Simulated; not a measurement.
## Photoemission of OH on a BN sheet in every 6 sites

What would XPS and angle-resolved spectra of OH on a BN sheet in every 6 sites look like?

Method: DFT, PBEsol, plane-wave PAW, default files, scalar-relativistic, in the first sound run; inputs show where later runs differ.

Report form: the programs' logs are mostly left out.

## Step 1: The structure

The cell holds 2 atoms: 1 B and 1 N. Cell: a = 2.512 Å, b = 2.512 Å, c = 16.000 Å, α = 90.0°, β = 90.0°, γ = 120.0°. It derives from BN. Vacuum lies along c.

## Step 2: The plain sheet

The plain sheet, as typed and not relaxed, is the reference.

Input file input.yaml:

```yaml
crystal:
  lattice:
    - [2.512, 0.0, 0.0]
    - [-1.256, 2.1754558143, 0.0]
    - [0.0, 0.0, 16.0]
  atoms:
    - { symbol: B, position: [0.3333333333, 0.6666666667, 0.5] }
    - { symbol: "N", position: [0.6666666667, 0.3333333333, 0.5] }
kpoints:
  mp_grid: { grid: [30, 30, 1] }
  band_path:
    path:
      - [0.3333333333333, 0.3333333333333, 0.0]
      - [0.0, 0.0, 0.0]
      - [0.5, 0.0, 0.0]
      - [0.3333333333333, 0.3333333333333, 0.0]
    npoints: 20
scf:
  occupations: { method: fermi_dirac, width: 0.03 }
  n_extra_bands: 8
hamiltonian:
  xc: pbesol
  pseudopotentials: { kind: paw }
output:
  forces: true
  write_potential: true
  volumetric_format: []
  efg: { contact_densities: true }
  dos:
    projected: true
    de: 0.05
    e_range: [-30, 12]
    method: { smearing: { sigma: 0.1, scheme: gaussian } }
  fatbands: true
```

On the command line:

```console
$ dft run input.yaml --threads 4 --pin off --max-ram 6144MiB --backend cpu --events-out ev --progress --plain --runs-dir out
```

Elapsed: 4.3 s, on 4 threads of Arm Neoverse V1, shared host; peak memory 0.46 GiB; 16 s of CPU time.

Numbers from this step:

```yaml
free_energy: -533.7672 eV
fermi_energy: -1.413 eV
symmetry_operations: 12
gap_on_the_k_mesh: 4.618 eV
zero_of_energy: valence-band maximum
share_of_occupied_states_in_no_projected_shell: 0.0064 of the occupied states in the window
gap_on_the_path: 4.618 eV
least_direct_gap_on_the_path: 4.618 eV
valence_top_on_path: 0 eV
ionisation_potential_upper_face: 5.905 eV
upper_vacuum_level_less_the_lowest_empty_level_kohn_sham_affinity: 1.288 eV
ionisation_potential_lower_face: 5.905 eV
```

Electronic bands along the path, in eV, zero at the valence-band maximum; v1 is the highest filled band, c1 the lowest empty one:

```
  point     v3     v2     v1    c1     c2
      K  -7.91  -7.13   0.00  4.62  12.26
halfway  -5.50  -3.91  -3.19  7.43   7.70
      Γ  -5.24  -1.33  -1.33  4.82   5.81
halfway  -5.08  -3.69  -2.94  6.76   7.51
      M  -8.87  -4.12  -0.91  4.73   9.62
halfway  -8.56  -5.46  -0.54  4.77  11.49
      K  -7.91  -7.13   0.00  4.62  12.26
```

Of the projections kept (B1, N2, not projected), the largest for each band there; the rest of the weight can lie on other orbitals:

```
point       v3       v2       v1                  c1                  c2
    K  N2 0.58  N2 0.69  N2 0.99             B1 0.99  not projected 1.00
    Γ  N2 0.55  N2 0.78  N2 0.78  not projected 0.74  not projected 0.79
    M  N2 0.70  N2 0.66  N2 0.86             B1 0.83             B1 0.60
    K  N2 0.58  N2 0.69  N2 0.99             B1 0.99  not projected 1.00
```

Maxima picked by a test of local sharpness, so broad peaks and shoulders can be missing; peaks within 0.45 eV of a curve's cut are left out. Valence peaks, by row:

```
photon energy (eV)  binding energy (eV)  height (% of the maximum within 13 eV)  main shell  its share (%)
              21.2                8.049                                   49.98        N 2p          83.13
              21.2                4.099                                     100        N 2p          79.64
              21.2                2.799                                      75        N 2p          81.78
              21.2                2.399                                   73.62        N 2p          82.85
              21.2                1.899                                   73.62        N 2p          84.49
              21.2                1.499                                   74.95        N 2p          86.34
              21.2               0.9987                                   76.31        N 2p           90.2
              21.2               0.7987                                   75.98        N 2p          91.72
              40.8                 14.7                                   23.51        N 2s          58.36
              40.8                8.049                                   53.48        N 2p          84.76
              40.8                4.099                                     100        N 2p          86.85
              40.8                2.799                                   75.41        N 2p           88.7
              40.8                2.399                                   74.26        N 2p          89.57
              40.8                1.899                                   74.67        N 2p          90.84
              40.8                1.499                                    76.6        N 2p          92.12
              40.8               0.9987                                   79.45        N 2p          94.48
              40.8               0.7987                                    79.7        N 2p          95.35
               100                 14.7                                   58.21        N 2s          84.25
               100                8.049                                   58.72        N 2p          78.36
               100                4.099                                     100        N 2p          88.16
               100                2.799                                   74.93        N 2p          90.61
               100                2.399                                   73.64        N 2p          91.68
               100                1.899                                   73.89        N 2p          93.18
               100                1.499                                   75.83        N 2p          94.47
               100               0.9987                                   79.19        N 2p          96.21
               100               0.7987                                    79.7        N 2p          96.79
              1487                14.65                                   504.5        N 2s          96.29
              1487                7.999                                   98.57        N 2s          34.44
              1487                6.799                                   87.43        N 2s          40.67
              1487                4.349                                   95.79        N 2p          56.22
              1487                2.399                                   59.08        N 2p          74.77
              1487                1.949                                   55.05        N 2p          81.33
              1487                1.499                                   53.22        N 2p          88.07
              1487               0.9987                                   54.06        N 2p          92.22
              1487               0.7987                                   54.31        N 2p          92.94
              5415                14.65                                   506.2        N 2s           97.2
              5415                7.949                                   71.33        N 2s          49.11
              5415                5.099                                   57.95        N 2s          49.43
              5415               0.9987                                   17.31        N 2p          80.19
              5415               0.8487                                   17.24        N 2p          81.25
```

From the valence-band maximum. The planar mean, electrostatic potential by z:

```
z (Å)  planar mean, electrostatic potential (eV)
    0                                       5.91
    1                                       5.91
    2                                       5.91
    3                                       5.91
    4                                       5.91
    5                                       5.90
    6                                       5.83
    7                                       3.66
    8                                      -23.3
    9                                       3.66
   10                                       5.83
   11                                       5.90
   12                                       5.91
   13                                       5.91
   14                                       5.91
   15                                       5.91
```

The spectra weight each projected shell by its atomic cross section (Dirac–Hartree–Slater) and angular factor, for unpolarised light with the analyser at 54.7° from the beam. Broadening, on top of any smearing of the DOS itself: a Gaussian of 0.15 eV and a Lorentzian of 0.05 eV plus 0.08 times the binding energy (full widths), Fermi edge at 20 K. Each atom is damped by exp[−depth/(λ cos θ)], θ = 75° from the normal, λ from the universal curve. Curves are cut 10 eV under the photon energy, above any shell that the free atom's threshold puts out of reach, or at the lower edge of the window: 11.2 eV at 21.2 eV, 19.3 eV at 40.8 eV, 19.3 eV at 100 eV, 19.3 eV at 1486.7 eV and 19.3 eV at 5414.7 eV. Dipole terms alone, which is rough above 3 keV; no background, satellites or final-state effects.

How the area divides among the shells (%):

```
shell  21.2 eV  40.8 eV  100 eV  1486.7 eV  5414.7 eV
 B 2s      1.9      4.2     6.7       10.2        9.6
 B 2p     14.5      9.8     4.9        0.5        0.1
 N 2s      0.0      8.3    24.1       75.9       86.1
 N 2p     83.6     77.7    64.3       13.4        4.2
```

## Step 3: Relaxation

System of this step: B3HN3O. The cell holds 8 atoms: 1 H, 1 O, 3 B and 3 N. Cell: a = 4.351 Å, b = 4.351 Å, c = 16.604 Å, α = 90.0°, β = 90.0°, γ = 120.0°. It derives from BN. How the cell was made: modified sheet; group set above the sheet; group: OH. Vacuum lies along c.

Levels and vacuum steps follow bond lengths, so the atoms are relaxed first. A dipole correction cancels the field between unlike faces.

Input file input.yaml:

```yaml
crystal:
  lattice:
    - [3.768, 2.1754558143, 0.0]
    - [-3.768, 2.1754558143, 0.0]
    - [0.0, 0.0, 16.6039613153]
  atoms:
    - { symbol: H, position: [0.406742926, 0.255337153, 0.578413858], spin: 0.3 }
    - { symbol: O, position: [0.337746782, 0.336108125, 0.529798912], spin: 0.3 }
    - { symbol: B, position: [0.333128154, 0.332627636, 0.441358232], spin: 0.3 }
    - { symbol: B, position: [0.665028716, 0.997944453, 0.423038362], spin: 0.3 }
    - { symbol: "N", position: [0.328665808, 0.000369981, 0.422749031], spin: 0.3 }
    - { symbol: "N", position: [0.9966661, 0.33291451, 0.422425952], spin: 0.3 }
    - { symbol: B, position: [0.005860654, 0.667336237, 0.422075943], spin: 0.3 }
    - { symbol: "N", position: [0.661284523, 0.670540219, 0.421586142], spin: 0.3 }
magnetization:
  spin_polarized: true
kpoints:
  mp_grid: { grid: [12, 12, 1] }
scf:
  occupations: { method: fermi_dirac, width: 0.03 }
  n_extra_bands: 8
hamiltonian:
  xc: pbesol
  pseudopotentials: { kind: paw }
output:
  forces: true
  write_potential: true
  volumetric_format: []
efield:
  axis: 3
  dipole_correction: true
relax:
  f_tol: 0.03
  max_steps: 45
```

Wall time 4.7 min (4 threads); peak memory 1.1 GiB.

The steps of the relaxation:

```
step  energy less that of the first step (eV)  largest force component (eV/Å)
   1                                   0.0000                          2.7286
   2                                  -0.3210                          1.0970
   3                                  -0.5486                          1.0563
   4                                  -0.5701                          0.8773
   5                                  -0.6197                          0.2243
   6                                  -0.6285                          0.0731
   7                                  -0.6325                          0.0312
   8                                  -0.6334                          0.0271
   9                                  -0.6333                          0.1104
  10                                  -0.6335                          0.0170
```

Relaxation step 9 was tried and not accepted.

The atoms that moved most (Å):

```
atom      dx      dy      dz  length
  H1   0.165   0.380  -0.291   0.506
  O2  -0.059  -0.080   0.141   0.172
  B3  -0.030  -0.053   0.127   0.141
  B7  -0.040  -0.067  -0.005   0.078
  N6  -0.031  -0.055   0.019   0.066
  N5   0.009  -0.052   0.006   0.053
  B4  -0.024  -0.041  -0.021   0.052
  N8   0.010  -0.033   0.023   0.042
```

The relaxed structure:

```cif
data_structure
_symmetry_space_group_name_H-M 'P 1'
_symmetry_Int_Tables_number 1
_cell_length_a 4.3509
_cell_length_b 4.3509
_cell_length_c 16.6040
_cell_angle_alpha 90.000
_cell_angle_beta 90.000
_cell_angle_gamma 120.000
_cell_volume 272.21
loop_
_atom_site_label
_atom_site_type_symbol
_atom_site_fract_x
_atom_site_fract_y
_atom_site_fract_z
_atom_site_occupancy
H1 H 0.51602 0.32093 0.56089 1
O2 O 0.31150 0.32564 0.53828 1
B3 B 0.31701 0.32445 0.44902 1
B4 B 0.65245 0.99169 0.42177 1
N5 N 0.31786 0.98718 0.42310 1
N6 N 0.97992 0.32441 0.42359 1
B7 B 0.98525 0.65722 0.42178 1
N8 N 0.65511 0.66165 0.42300 1
```

Numbers from this step:

- free energy: -2175.6658 eV
- energy at zero smearing: -2175.6636 eV
- smearing term TS: 0.004373 eV
- Fermi energy: -3.678 eV
- magnetization: 0.9986 μB
- absolute magnetization: 1.120 μB
- site moments: 1.26e-4, 0.07643, -0.007956, -0.009817, 0.1614, 0.1262, -0.009825, 0.1631 μB
- symmetry operations: 1
- work function, upper face: 6.420 eV
- work function, lower face: 5.995 eV

The relaxation ends 79 meV an atom lower, with a largest force component of 0.017 eV/Å.

## Step 4: Bands, DOS and potential

The main run: bands along the zone's path, the projected DOS and the planar potential. The cell holds 3 small cells, so the bands are unfolded.

Input file input.yaml:

```yaml
crystal:
  lattice:
    - [3.768, 2.1754558143, 0.0]
    - [-3.768, 2.1754558143, 0.0]
    - [0.0, 0.0, 16.6039613153]
  atoms:
    - { symbol: H, position: [0.516021808, 0.3209294944, 0.5608907024], spin: 0.3 }
    - { symbol: O, position: [0.3115039866, 0.3256389614, 0.5382799878], spin: 0.3 }
    - { symbol: B, position: [0.3170079534, 0.3244480823, 0.4490218999], spin: 0.3 }
    - { symbol: B, position: [0.6524533151, 0.9916945515, 0.4217716127], spin: 0.3 }
    - { symbol: "N", position: [0.3178585998, -0.0128194078, 0.4231045539], spin: 0.3 }
    - { symbol: "N", position: [0.979918972, 0.3244079427, 0.4235928228], spin: 0.3 }
    - { symbol: B, position: [-0.0147526984, 0.6572238667, 0.421784418], spin: 0.3 }
    - { symbol: "N", position: [0.6551117265, 0.6616548227, 0.4230004344], spin: 0.3 }
magnetization:
  spin_polarized: true
kpoints:
  mp_grid: { grid: [12, 12, 1] }
scf:
  occupations: { method: fermi_dirac, width: 0.03 }
  n_extra_bands: 8
hamiltonian:
  xc: pbesol
  pseudopotentials: { kind: paw }
output:
  forces: true
  write_potential: true
  volumetric_format: []
  efg: { contact_densities: true }
  dos:
    projected: true
    de: 0.05
    e_range: [-30, 12]
    method: { smearing: { sigma: 0.15, scheme: gaussian } }
  eigenstates:
    kpoints:
      - [0.0, 0.0, 0.0]
      - [-0.05, 0.0, 0.0]
      - [-0.1, 0.0, 0.0]
      - [-0.15, 0.0, 0.0]
      - [-0.2, 0.0, 0.0]
      - [-0.25, 0.0, 0.0]
      # [... 39 more points ...]
      - [0.0, -0.1, 0.0]
      - [0.0, -0.05, 0.0]
    e_range: [-10.0, 5.0]
    unfold: { supercell_matrix: [[2, 1, 0], [-1, 1, 0], [0, 0, 1]] }
efield:
  axis: 3
  dipole_correction: true
```

Elapsed: 83 s, on 4 threads; peak memory 1.1 GiB.

This step gave:

```
Fermi energy                                   : -3.674 eV
zero of energy                                 : Fermi level
share of occupied states in no projected shell : 0.0068 of the occupied states in the window
DOS at the Fermi level                         : 1.587 states/eV/cell
```

A(k,E), total, spin up over k along the path and E. Zero: Fermi level.

Ten even steps from '0' (0.00 eV⁻¹) to '9' (1.46 eV⁻¹), each cell a mean:
```
442000000000000000000000000244
000000000000000000000000000000
000000000000000000000000000000
000000000000000000000000000000
000000000000000000000000000000
000000000000000000000000000000
000000000000000000000000000000
774211111123332100000012344567
124520001256776423345665444321
111254335567675452000011122211
111223345542213635775433311111
444213643875567962333444431134
000121158300000168311011212100
000113676310001254587543232000
111237662355555435312333532111
123351510012112101620011034321
213436111001210000033100103312
045423311210001233343222222450
951361001001111000032000000149
887400000001110000004400000268
000000000000000000000476678710
000000000000000000000002210000
```
Columns: k along the path (Å⁻¹) from 0 to 3.95; rows upwards: E (eV) from -9.7 to 4.7.

A(k,E), total, spin dn over k along the path and E. Zero: Fermi level.

Values in eV⁻¹, 12 rows by 16 columns, each cell a mean:
```
0.37 0.09 0.00 0.00 0.00 0.00 0.00 0.00 0.00 0.00 0.00 0.00 0.00 0.00 0.10 0.37
0.01 0.01 0.00 0.00 0.00 0.00 0.01 0.00 0.00 0.00 0.00 0.00 0.00 0.00 0.01 0.01
0.02 0.01 0.01 0.01 0.01 0.01 0.01 0.01 0.01 0.01 0.01 0.01 0.01 0.01 0.02 0.03
0.66 0.44 0.16 0.12 0.10 0.16 0.24 0.21 0.12 0.08 0.09 0.33 0.50 0.49 0.53 0.65
0.23 0.43 0.52 0.28 0.36 0.58 1.00 0.73 0.49 0.29 0.37 0.33 0.25 0.38 0.38 0.24
0.39 0.24 0.35 0.55 0.56 0.91 0.73 1.04 0.63 0.64 0.75 0.57 0.48 0.33 0.23 0.32
0.10 0.26 0.30 0.42 0.99 0.49 0.13 0.16 0.86 0.82 0.27 0.28 0.37 0.34 0.24 0.15
0.15 0.17 0.46 0.93 0.73 0.55 0.55 0.55 0.62 0.70 0.65 0.65 0.58 0.50 0.20 0.15
0.27 0.45 0.63 0.56 0.12 0.15 0.25 0.20 0.10 0.31 0.43 0.19 0.15 0.29 0.54 0.27
0.54 0.61 0.62 0.29 0.24 0.21 0.08 0.16 0.25 0.29 0.40 0.25 0.26 0.27 0.46 0.55
0.97 0.69 0.20 0.02 0.05 0.09 0.16 0.11 0.07 0.09 0.29 0.48 0.05 0.06 0.44 0.92
0.03 0.03 0.03 0.03 0.03 0.01 0.01 0.01 0.01 0.01 0.01 0.19 0.67 0.68 0.34 0.04
```
Columns: k along the path (Å⁻¹) from 0 to 3.95; rows upwards: E (eV) from -9.7 to 4.7.

Peaks of A(k,E) at the labelled points: for each region the eleven nearest the zero at most, each over 6 % of that point's highest, less those above the energy where the solved bands run out; weight and spread sum the levels within three half widths or 0.3 eV, so near peaks share levels. Peaks of the spectral function:

```
point  weight on  E (eV)  A (1/eV)  weight near the peak  rms spread of levels (eV)
    K      total   -4.28     0.728                 0.167                          0
    K      total   -2.68     1.597                 0.923                      0.109
    K      total   -2.48     2.121                 0.923                      0.109
    K      total   -2.12     1.254                  0.27                          0
    K      total   -1.34     0.719                 0.269                      0.116
    K      total    -1.1     0.645                 0.411                      0.212
    K      total   -0.84     0.727                  0.26                      0.133
    K      total   -0.52     0.883                 0.168                          0
    K      total    -0.1     2.371                 0.799                      0.053
    K      total    0.46     1.914                 0.855                      0.108
    K      total    0.66     2.004                 0.855                      0.108
    Γ      total   -4.28     2.784                 0.665                          0
    Γ      total   -2.68     1.994                 1.154                      0.109
    Γ      total   -2.48     2.701                 1.154                      0.109
    Γ      total   -2.12     2.105                 0.461                          0
    Γ      total   -1.34     3.223                 1.462                      0.117
    Γ      total    -1.1     3.656                 2.178                      0.203
    Γ      total   -0.84     3.374                  1.48                      0.134
    Γ      total   -0.54     2.974                 1.381                      0.152
    Γ      total    -0.2     1.478                 0.402                      0.051
    Γ      total    0.46     0.835                 0.291                      0.106
    Γ      total    0.66     0.587                 0.291                      0.106
    M      total   -4.16     1.627                 0.666                      0.081
    M      total   -3.82     0.829                 0.269                       0.09
    M      total   -3.64     0.722                 0.269                       0.09
    M      total   -3.06     1.216                 0.818                      0.131
    M      total   -2.78     2.431                 0.818                      0.131
    M      total   -2.44     1.359                 0.275                          0
    M      total   -2.12     1.808                 0.409                          0
    M      total   -1.72     1.688                 0.392                          0
    M      total    -1.1     1.142                 0.252                          0
    M      total   -0.54     3.002                 0.912                      0.057
    M      total    0.18     2.799                 0.691                          0
```

(Continued in part 2 of 3.)

[Logs are printed without paths, hosts, clocks, repeated set-up lines and the standing remarks that a program may print on its own settings, such as how far it seeks lower states.]

[Hosts, paths, dates, database ids (printed as entryN), source tags and the programs' standing remarks are cut or masked in the printed files.]

[Maps of the electrostatic potential energy from the program leave out the sawtooth potential of an applied field or a dipole correction, so their vacuum need not be flat; work functions include it.]
